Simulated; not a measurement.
# Hf2CS2 MXene monolayer in a perpendicular field, part 3 of 4

What dipole does a perpendicular field induce in the Hf2CS2 MXene monolayer? A positive field points along +c.

Plane-wave DFT, PBE-D3(BJ), built-in PAW (the session's first sound run).

So far. Step 7 (Atoms held, field -0.3 V/Å): The dipole is -0.126 e·Å. Step 8 (Response, atoms held): The induced dipole is that of a conductor 7.57 Å thick.

### Step 9. Relaxing in the field, field 0.1 V/Å

This step: plane-wave DFT, PBE-D3(BJ), built-in PAW.

Now the atoms may follow the field. A weak field makes forces of meV/Å to tens of meV/Å, so the force tolerance is set well below the usual one.

input.yaml

```yaml
crystal:
  lattice:
    - [3.4097657361, 0.0, 0.0]
    - [-1.7048828681, 2.9529437484, 0.0]
    - [0.0, 0.0, 23.7552391601]
  atoms:
    - { symbol: S, position: [0.3333333333, 0.6666666667, 0.3788637925] }
    - { symbol: Hf, position: [0.6666666667, 0.3333333333, 0.44453726] }
    - { symbol: C, position: [0.0, 0.0, 0.5] }
    - { symbol: Hf, position: [0.3333333333, 0.6666666667, 0.55546274] }
    - { symbol: S, position: [0.6666666667, 0.3333333333, 0.6211362075] }
kpoints:
  mp_grid: { grid: [12, 12, 1] }
hamiltonian:
  xc: pbe
  dispersion: d3bj
scf:
  occupations: { method: fermi_dirac, width: 0.05 }
  convergence: { dr2_threshold: 1.0e-10 }
efield:
  axis: 3
  dipole_correction: true
  ramp_position: 0.97
  ramp_width: 0.06
  amplitude: 0.1
relax:
  f_tol: 0.001
  max_steps: 60
output:
  write_potential: true
  write_density: true
  volumetric_format: npy
```

On the command line:

```sh
dft run input.yaml --threads 4 --pin off --max-ram 6144MiB --backend cpu --events-out ev --progress --plain --runs-dir out
```

Numbers of over 12 decimals in the logs are rounded to 6 here.

The log of the run:

```text
[...]
Crystal: 5 atoms, lattice volume = 239.188 Å³
Basis set: ecut = 420 eV, 4687 PW (Γ), exchange–correlation on 48×48×320 points (8 copies of the dense FFT grid, shifted against one another)
Bands: 41, of which v1, the nominal top of the filled ones, is band 34 counted from 1 (33 counted from 0)
Symmetry: 6 space group operations
k-points: 19 of 144 (time reversal used)
[...]
SCF iter   1: F=—  HF=-33508.273140 eV  |F-HF|=—  |Δ(HF+E_count)|=         —  Δρ=5.62e-2  dr2=1.26e1  ethr=3.10e-3  p=0.044 e·Å  D=3.32e-2 V/Å  ΔV_dip=-0.79 eV  dr2_dipole=1.48e-4  V_vac-E_F(+/−)=8.60/7.24 eV  ⟨swp⟩=8.7  Hψ=3543  notcnv=0  defer=1
[...]
SCF iter  13: F=-33505.273302 eV  HF=-33505.273302 eV  |F-HF|=2.62e-10  |Δ(HF+E_count)|=   2.00e-9  Δρ=1.81e-7  dr2=5.08e-11  ethr=1.00e-12  p=0.042 e·Å  D=3.19e-2 V/Å  ΔV_dip=-0.76 eV  dr2_dipole=3.87e-14  V_vac-E_F(+/−)=6.90/5.51 eV  ⟨swp⟩=8.4  Hψ=5061  notcnv=0
SCF 1 converged in 13 iterations: F = -33505.273302 eV  dr2 = 5.08e-11
[...]
relax step   1: F+E_penalty+E_count = -33505.27330207 eV  Δ(F+E_penalty+E_count) = +0.000e0 eV  max|allowed force component| = 2.291e-2 eV/Å  Δτ_max = 0.0000 Å  (13 SCF iters, accepted)
[...]
SCF iter   7: F=-33505.273340 eV  HF=-33505.273340 eV  |F-HF|=8.00e-11  |Δ(HF+E_count)|=   2.23e-9  Δρ=1.79e-7  dr2=8.86e-11  ethr=1.00e-12  p=0.043 e·Å  D=3.25e-2 V/Å  ΔV_dip=-0.77 eV  dr2_dipole=2.93e-13  V_vac-E_F(+/−)=6.90/5.52 eV  ⟨swp⟩=8.7  Hψ=5217  notcnv=0
SCF 2 converged in 7 iterations: F = -33505.273340 eV  dr2 = 8.86e-11
relax step   2: F+E_penalty+E_count = -33505.27334021 eV  Δ(F+E_penalty+E_count) = -3.814e-5 eV  max|allowed force component| = 3.898e-3 eV/Å  Δτ_max = 0.0012 Å  (7 SCF iters, accepted)
SCF iter   1: F=—  HF=-33505.273508 eV  |F-HF|=—  |Δ(HF+E_count)|=         —  Δρ=2.06e-5  dr2=3.96e-6  ethr=1.66e-7  p=0.043 e·Å  D=3.25e-2 V/Å  ΔV_dip=-0.77 eV  dr2_dipole=7.70e-7  V_vac-E_F(+/−)=6.90/5.52 eV  ⟨swp⟩=1.4  Hψ=1091  notcnv=0  defer=26
[...]
SCF iter   6: F=-33505.273341 eV  HF=-33505.273341 eV  |F-HF|=2.40e-10  |Δ(HF+E_count)|=  4.58e-10  Δρ=1.52e-7  dr2=5.09e-11  ethr=1.00e-12  p=0.043 e·Å  D=3.24e-2 V/Å  ΔV_dip=-0.77 eV  dr2_dipole=7.96e-13  V_vac-E_F(+/−)=6.90/5.52 eV  ⟨swp⟩=8.1  Hψ=5028  notcnv=0
SCF 3 converged in 6 iterations: F = -33505.273341 eV  dr2 = 5.09e-11
relax step   3: F+E_penalty+E_count = -33505.27334061 eV  Δ(F+E_penalty+E_count) = -3.972e-7 eV  max|allowed force component| = 2.493e-3 eV/Å  Δτ_max = 0.0003 Å  (6 SCF iters, accepted)
SCF iter   1: F=—  HF=-33505.273505 eV  |F-HF|=—  |Δ(HF+E_count)|=         —  Δρ=1.26e-5  dr2=7.89e-7  ethr=2.68e-8  p=0.043 e·Å  D=3.24e-2 V/Å  ΔV_dip=-0.77 eV  dr2_dipole=2.93e-8  V_vac-E_F(+/−)=6.90/5.52 eV  ⟨swp⟩=2.0  Hψ=1245  notcnv=0  defer=26
[...]
SCF iter   6: F=-33505.273341 eV  HF=-33505.273341 eV  |F-HF|=4.37e-11  |Δ(HF+E_count)|=  1.24e-10  Δρ=7.59e-8  dr2=1.85e-11  ethr=1.00e-12  p=0.043 e·Å  D=3.24e-2 V/Å  ΔV_dip=-0.77 eV  dr2_dipole=2.76e-14  V_vac-E_F(+/−)=6.90/5.52 eV  ⟨swp⟩=7.9  Hψ=4798  notcnv=0
SCF 4 converged in 6 iterations: F = -33505.273341 eV  dr2 = 1.85e-11
relax step   4: F+E_penalty+E_count = -33505.27334102 eV  Δ(F+E_penalty+E_count) = -4.093e-7 eV  max|allowed force component| = 8.243e-4 eV/Å  Δτ_max = 0.0002 Å  (6 SCF iters, accepted)
[...]
the band table was solved once a step of the walk had ended and its energy, with any forces and stress, was formed, with the checks that follow a solve (4232 applications of the Hamiltonian). They found nothing against the state; the energy, forces and stress were not computed again (output.eigenvalues in the input reference)
[...]
SCF converged after 6 iterations
Free energy (F): -33505.273341 eV
[...]
Internal energy: -33505.268811 eV  (E = F + TS)
E sigma→0 (E₀):  -33505.271076 eV
Entropy (-TS):   -0.004530 eV (-0.906 meV/atom)
Fermi energy:    0.779118 eV
Dipole field:    D = 0.032433 V/Å  (p = 0.042871 e·Å, saw-weighted, corrected)
Work function:   not extracted (applied field tilts the vacuum); planar V_es + V_field profile in the machine report
[...]
--- Forces (eV/Å), atoms counted from 1 ---
  atom   1  S     -0.00000000    -0.00000000    -0.00003578
  atom   2  Hf    -0.00000000    -0.00000000     0.00082437
  atom   3  C      0.00000000    -0.00000000    -0.00060716
  atom   4  Hf     0.00000000     0.00000000     0.00011913
  atom   5  S      0.00000000     0.00000000    -0.00030007
  max |Σ_I F_I| component: 4.92e-7 eV/Å
--- Band table (eV; the first three rows and the last of 19) ---
  k-point 0: bands = [... 30 lower, -0.3686, 0.2478, 1.3549, 1.3549, 2.4930, 2.4930, 2.7504, 4.3227, ... 3 higher]
  k-point 1: bands = [... 30 lower, -0.3772, 0.4614, 0.6196, 0.9933, 2.3865, 2.8457, 3.0592, 4.2729, ... 3 higher]
  k-point 2: bands = [... 30 lower, -0.6498, -0.4375, 0.4218, 0.4970, 1.8850, 3.3547, 3.5679, 4.1991, ... 3 higher]
  k-point 18: bands = [... 30 lower, -1.5851, -1.3147, -1.2667, -1.2488, 3.7950, 3.7970, 3.8435, 5.5851, ... 3 higher]
--- Relaxed structure (4 steps of the walk, 4 accepted, 0 SCFs on fresh bases) ---
  F+E_penalty+E_count = -33505.27334102 eV   max|allowed force component| = 8.243e-4 eV/Å
  atoms:
    - { symbol: S, position: [0.333333, 0.666667, 0.378840] }
    - { symbol: Hf, position: [0.666667, 0.333333, 0.444576] }
    - { symbol: C, position: [0, 0, 0.499959] }
    - { symbol: Hf, position: [0.333333, 0.666667, 0.555505] }
    - { symbol: S, position: [0.666667, 0.333333, 0.621120] }
```

The job ended after 10 s (4 threads of Intel Xeon Platinum 8488C (Sapphire Rapids), shared host; peak memory 0.66 GiB; 39 s of CPU time).

No atom moved by 0.005 Å in the relaxation.

Numbers from this step:

```
energy at zero smearing : -33505.2711 eV
dipole along the normal : 0.04287 e·Å
```

The relaxation took 4 steps and lowered the energy by 3.9e-5 eV; the largest force on the free atoms ends at 8.2e-4 eV/Å.

The dipole is 0.0429 e·Å.

### Step 10. Relaxing in the field, field -0.1 V/Å

The opposite sign, again from the field-free geometry; the difference of the two cancels what relaxes without a field.

Changes to input.yaml since step 9:

```diff
@@ -24,3 +24,3 @@
   ramp_width: 0.06
-  amplitude: 0.1
+  amplitude: -0.1
 relax:
```

The log of the run:

```text
[...]
Crystal: 5 atoms, lattice volume = 239.188 Å³
Basis set: ecut = 420 eV, 4687 PW (Γ), exchange–correlation on 48×48×320 points (8 copies of the dense FFT grid, shifted against one another)
Bands: 41, of which v1, the nominal top of the filled ones, is band 34 counted from 1 (33 counted from 0)
Symmetry: 6 space group operations
k-points: 19 of 144 (time reversal used)
[...]
--- Relaxed structure (4 steps of the walk, 4 accepted, 0 SCFs on fresh bases) ---
  F+E_penalty+E_count = -33505.27334102 eV   max|allowed force component| = 8.246e-4 eV/Å
  atoms:
    - { symbol: S, position: [0.333333, 0.666667, 0.378880] }
    - { symbol: Hf, position: [0.666667, 0.333333, 0.444495] }
    - { symbol: C, position: [0, 0, 0.500041] }
    - { symbol: Hf, position: [0.333333, 0.666667, 0.555424] }
    - { symbol: S, position: [0.666667, 0.333333, 0.621160] }
[key lines of the parts left out:]
SCF converged after 6 iterations
Free energy (F): -33505.273341 eV
Fermi energy:    0.779118 eV
Dipole field:    D = -0.032433 V/Å  (p = -0.042871 e·Å, saw-weighted, corrected)
```

Run time: 10 s. Hardware: 4 threads; peak memory 0.66 GiB; 40 s of CPU time.

No atom moved by 0.005 Å in the relaxation.

This step gave:

- dipole along the normal: -0.04287 e·Å

The relaxation took 4 steps and lowered the energy by 3.9e-5 eV; the largest force on the free atoms ends at 8.2e-4 eV/Å.

The dipole is -0.0429 e·Å.

### Step 11. Response, atoms relaxed

This step: plane-wave DFT, PBE-D3(BJ), built-in PAW; response to a field along the normal, atoms relaxed.

The same analysis on the two relaxed runs holds the ionic part too; their mesh is coarser, so small differences from the held value can come from that.

This step gave:

```yaml
equivalent_conductor_thickness_p_eps_0ae: 7.705 Å
```

Table of dipole of the cell by applied field:

```tsv
applied field (V/Å)	dipole of the cell (e·Å)
-0.1000	-0.0429
0.1000	0.0429
```

Local field over the applied field, running mean. From the potentials at -0.1 and 0.1 V/Å; running mean over 2.5 Å. Table of local field over applied field by z:

```tsv
z (Å)	local field over applied field
4.01	1.000
4.45	0.999
4.90	0.998
5.34	0.995
5.64	0.990
6.09	0.972
6.53	0.926
6.98	0.823
7.42	0.699
7.87	0.569
8.31	0.456
8.76	0.301
9.06	0.182
9.50	0.0689
9.95	-0.0451
10.39	-0.0697
10.84	0.00140
11.28	0.0382
11.73	0.0279
12.03	0.0279
12.47	0.0382
12.92	0.00140
13.36	-0.0697
13.81	-0.0451
14.25	0.0689
14.70	0.182
15.00	0.301
15.44	0.456
15.89	0.569
16.33	0.699
16.78	0.823
17.22	0.926
17.67	0.972
18.11	0.990
18.41	0.995
18.86	0.998
19.30	0.999
19.75	1.000
```

The induced electron density oscillates, so the rows of the table below give means over windows of 1 Å about each position, cut where the curve ends. Its maxima inside the range that stand out by 2 % of the span (Å: e/Å³ per V/Å): 8.2: 0.00569, 11.0: 0.0436, 13.5: 0.0447. Its minima: 10.2: -0.0447, 12.8: -0.0436, 15.6: -0.00569.

Electrons, planar mean, per unit field. Table of induced electron density by z; means over each step:

```tsv
z (Å)	induced electron density (e/Å³ per V/Å)
5	1.1e-5
6	1.2e-4
7	0.00109
8	0.00448
9	-1.8e-5
10	-0.0251
11	0.0252
12	-0.00374
13	-0.0143
14	0.0185
15	-0.00177
16	-0.00376
17	-6.5e-4
18	-7.0e-5
19	-6.2e-6
```

The induced dipole is that of a conductor 7.70 Å thick.

### Step 12. With spin-orbit coupling, k-mesh 12×12×1

This step: plane-wave DFT, PBE, fully relativistic PAW with spin-orbit coupling.

Heavy atoms split their bands by spin-orbit coupling, so this run uses fully relativistic files and two-component states.

input.yaml, the sections that differ from step 10:

```yaml
kpoints:
  mp_grid: { grid: [12, 12, 1] }
  band_path:
    path: [[0, 0, 0], [0.5, 0, 0], [0.33333333, 0.33333333, 0], [0, 0, 0]]
    npoints: 16
hamiltonian:
  xc: pbe
  pseudopotentials: { kind: paw_fr }
magnetization:
  noncollinear: true
  spin_orbit: true
scf:
  occupations: { method: fermi_dirac, width: 0.05 }
  convergence: { dr2_threshold: 1.0e-09 }
efield:
  axis: 3
  dipole_correction: true
  ramp_position: 0.97
  ramp_width: 0.06
  amplitude: 0
# crystal, output: as in step 10
# relax: removed
```

The log of the run:

```text
[...]
non-collinear run that drives no moment, with spin-orbit: no starting moment large enough to seed its density (crystal.atoms[].spin), no starting occupations that ask for one, no magnetisation constraint and no magnetic field, so the semilocal B_xc is pinned to zero
Crystal: 5 atoms, lattice volume = 239.188 Å³
Basis set: ecut = 420 eV, 4687 PW (Γ)
Bands: 82, of which v1, the nominal top of the filled ones, is band 68 counted from 1 (67 counted from 0)
Symmetry: 6 space group operations + 6 with time reversal
k-points: 19 of 144 (time reversal used)
Projection manifold: j_resolved (fully-relativistic pseudo-atomic orbitals)
[...]
SCF iter   1: F=—  HF=-33544.116748 eV  |F-HF|=—  |Δ(HF+E_count)|=         —  Δρ=5.59e-2  dr2=1.25e1  dr2_m=0.00e0 (ungated)  ethr=3.10e-3  |M|=0.00e0 ∫|m|=0.00e0 μB  |m|>n=0.0e0 m-floor=0.0e0 τ_xc=0.0e0  β_m=1.00  p=0.000 e·Å  D=1.68e-13 V/Å  ΔV_dip=-0.00 eV  dr2_dipole=2.12e-7  V_vac-E_F(+/−)=7.94/7.94 eV  ⟨swp⟩=8.3  Hψ=8308  notcnv=0  defer=11
[...]
spin=Noncollinear: LDOS preconditioning applied to the charge; magnetization (m_x, m_y, m_z) channels mix plain (no charge-response kernel on spin).
SCF iter   2: F=—  HF=-33552.986693 eV  |F-HF|=—  |Δ(HF+E_count)|=    8.87e0  Δρ=1.04e-1  dr2=5.33e1  dr2_m=0.00e0 (ungated)  ethr=3.10e-3  |M|=0.00e0 ∫|m|=0.00e0 μB  |m|>n=0.0e0 m-floor=0.0e0 τ_xc=0.0e0  β_m=0.59  p=-0.000 e·Å  D=-1.64e-4 V/Å  ΔV_dip=0.00 eV  dr2_dipole=1.71e-6  V_vac-E_F(+/−)=3.20/3.20 eV  ⟨swp⟩=4.6  Hψ=3863  notcnv=0  defer=148  recentre
[...]
SCF iter  12: F=-33541.141875 eV  HF=-33541.141875 eV  |F-HF|=5.09e-11  |Δ(HF+E_count)|=  1.46e-10  Δρ=2.19e-7  dr2=6.68e-11  dr2_m=0.00e0 (ungated)  ethr=1.47e-12  |M|=0.00e0 ∫|m|=0.00e0 μB  |m|>n=0.0e0 m-floor=0.0e0 τ_xc=0.0e0  p=0.000 e·Å  D=1.65e-7 V/Å  ΔV_dip=-0.00 eV  dr2_dipole=1.12e-12  V_vac-E_F(+/−)=6.21/6.21 eV  ⟨swp⟩=14.5  Hψ=6856  notcnv=0
SCF 1 converged in 12 iterations: F = -33541.141875 eV  dr2 = 6.68e-11
[...]
SCF converged after 12 iterations
Magnetization: |M| = 0.0000 μB,  M = (+0.0000, +0.0000, +0.0000) μB
Absolute magnetization: 0.0000 μB (∫|m|)
  site 0: m = (+0.0000, +0.0000, +0.0000) μB, |m| = 0.0000 μB  (R = 1.04 Å)
  site 1: m = (+0.0000, +0.0000, +0.0000) μB, |m| = 0.0000 μB  (R = 0.98 Å)
  site 2: m = (+0.0000, +0.0000, +0.0000) μB, |m| = 0.0000 μB  (R = 0.98 Å)
  site 3: m = (+0.0000, +0.0000, +0.0000) μB, |m| = 0.0000 μB  (R = 0.98 Å)
  site 4: m = (+0.0000, +0.0000, +0.0000) μB, |m| = 0.0000 μB  (R = 1.04 Å)
Free energy (F): -33541.141875 eV
[...]
Internal energy: -33541.137287 eV  (E = F + TS)
E sigma→0 (E₀):  -33541.139581 eV
Entropy (-TS):   -0.004588 eV (-0.918 meV/atom)
Fermi energy:    0.791710 eV
Dipole field:    D = -0.000001 V/Å  (p = -0.000002 e·Å, saw-weighted, corrected)
Work function:   Φ+ = 6.2137 eV   Φ− = 6.2137 eV
[...]
--- Band table (eV; the first three rows and the last of 19) ---
  k-point 0: bands = [... 64 lower, 1.2979, 1.2979, 1.4170, 1.4170, 2.4389, 2.4389, 2.4897, 2.4897, ... 10 higher]
  k-point 1: bands = [... 64 lower, 0.6365, 0.6365, 1.0061, 1.0061, 2.3825, 2.3825, 2.8268, 2.8268, ... 10 higher]
  k-point 2: bands = [... 64 lower, 0.3858, 0.3858, 0.5373, 0.5373, 1.8930, 1.8930, 3.3390, 3.3390, ... 10 higher]
  k-point 18: bands = [... 64 lower, -1.2483, -1.2483, -1.1977, -1.1977, 3.7437, 3.7437, 3.8379, 3.8379, ... 10 higher]
```

It took 55 s on 4 threads; peak memory 2.1 GiB.

This step gave:

```yaml
energy_at_zero_smearing: -33541.1396 eV
work_function_upper_face: 6.214 eV
dipole_along_the_normal: -1.50e-6 e·Å
```

Electronic bands along the path, in eV, zero at the Fermi level:

```tsv
point	band 63	band 64	band 65	band 66	band 67	band 68	band 69	band 70
Γ	-0.55	-0.55	0.51	0.51	0.63	0.63	1.65	1.65
halfway	-1.35	-1.35	-0.75	-0.75	-0.52	-0.52	0.57	0.57
M	-1.53	-1.53	-1.13	-1.13	-0.51	-0.51	-0.15	-0.15
halfway	-2.10	-2.10	-1.96	-1.96	-1.33	-1.33	1.22	1.22
K	-2.10	-2.10	-2.04	-2.04	-1.99	-1.99	2.95	2.95
halfway	-1.66	-1.66	-1.38	-1.38	-0.92	-0.92	1.73	1.73
Γ	-0.55	-0.55	0.51	0.51	0.63	0.63	1.65	1.65
```

The work function of the upper face is 6.21 eV.

### Step 13. With spin-orbit coupling, k-mesh 12×12×1, field -0.2 V/Å

The same in a field along the normal.

Changes to input.yaml since step 12:

```diff
@@ -13,5 +13,3 @@
   mp_grid: { grid: [12, 12, 1] }
-  band_path:
-    path: [[0, 0, 0], [0.5, 0, 0], [0.33333333, 0.33333333, 0], [0, 0, 0]]
-    npoints: 16
+  band_path: { path: [[0, 0, 0], [0.12, 0, 0]], npoints: 24 }
 hamiltonian:
@@ -30,3 +28,3 @@
   ramp_width: 0.06
-  amplitude: 0
+  amplitude: -0.2
 output:
```

The log of the run:

```text
[...]
Crystal: 5 atoms, lattice volume = 239.188 Å³
Basis set: ecut = 420 eV, 4687 PW (Γ)
Bands: 82, of which v1, the nominal top of the filled ones, is band 68 counted from 1 (67 counted from 0)
Symmetry: 6 space group operations + 6 with time reversal
k-points: 19 of 144 (time reversal used)
[...]
k-point 0: bands = [... 64 lower, 1.2968, 1.2968, 1.4159, 1.4159, 2.4376, 2.4376, 2.4885, 2.4885, ... 10 higher]
  k-point 1: bands = [... 64 lower, 0.6300, 0.6413, 1.0042, 1.0058, 2.3801, 2.3823, 2.8252, 2.8258, ... 10 higher]
  k-point 2: bands = [... 64 lower, 0.3835, 0.3861, 0.5352, 0.5375, 1.8907, 1.8929, 3.3370, 3.3384, ... 10 higher]
  k-point 18: bands = [... 64 lower, -1.2714, -1.2259, -1.2048, -1.1880, 3.7423, 3.7426, 3.8359, 3.8374, ... 10 higher]
[key lines of the parts left out:]
SCF converged after 12 iterations
Magnetization: |M| = 0.0000 μB,  M = (+0.0000, +0.0000, +0.0000) μB
Free energy (F): -33541.150296 eV
Fermi energy:    0.790866 eV
Dipole field:    D = -0.063710 V/Å  (p = -0.084215 e·Å, saw-weighted, corrected)
```

Wall time 46 s (4 threads); peak memory 2.1 GiB; 3 min of CPU time.

Numbers from this step:

| Quantity | Value |
| --- | --- |
| energy at zero smearing | -33541.1480 eV |
| dipole along the normal | -0.08421 e·Å |

The dipole is -0.0842 e·Å.

[end of part 3 of 4]

[Logs are printed without paths, hosts, clocks, repeated set-up lines and the standing remarks that a program may print on its own settings, such as how far it seeks lower states.]

[Hosts, paths, dates, database ids (printed as entryN), source tags and the programs' standing remarks are cut or masked in the printed files.]

[Maps of the electrostatic potential energy from the program leave out the sawtooth potential of an applied field or a dipole correction, so their vacuum need not be flat; planar profiles and work functions include it.]
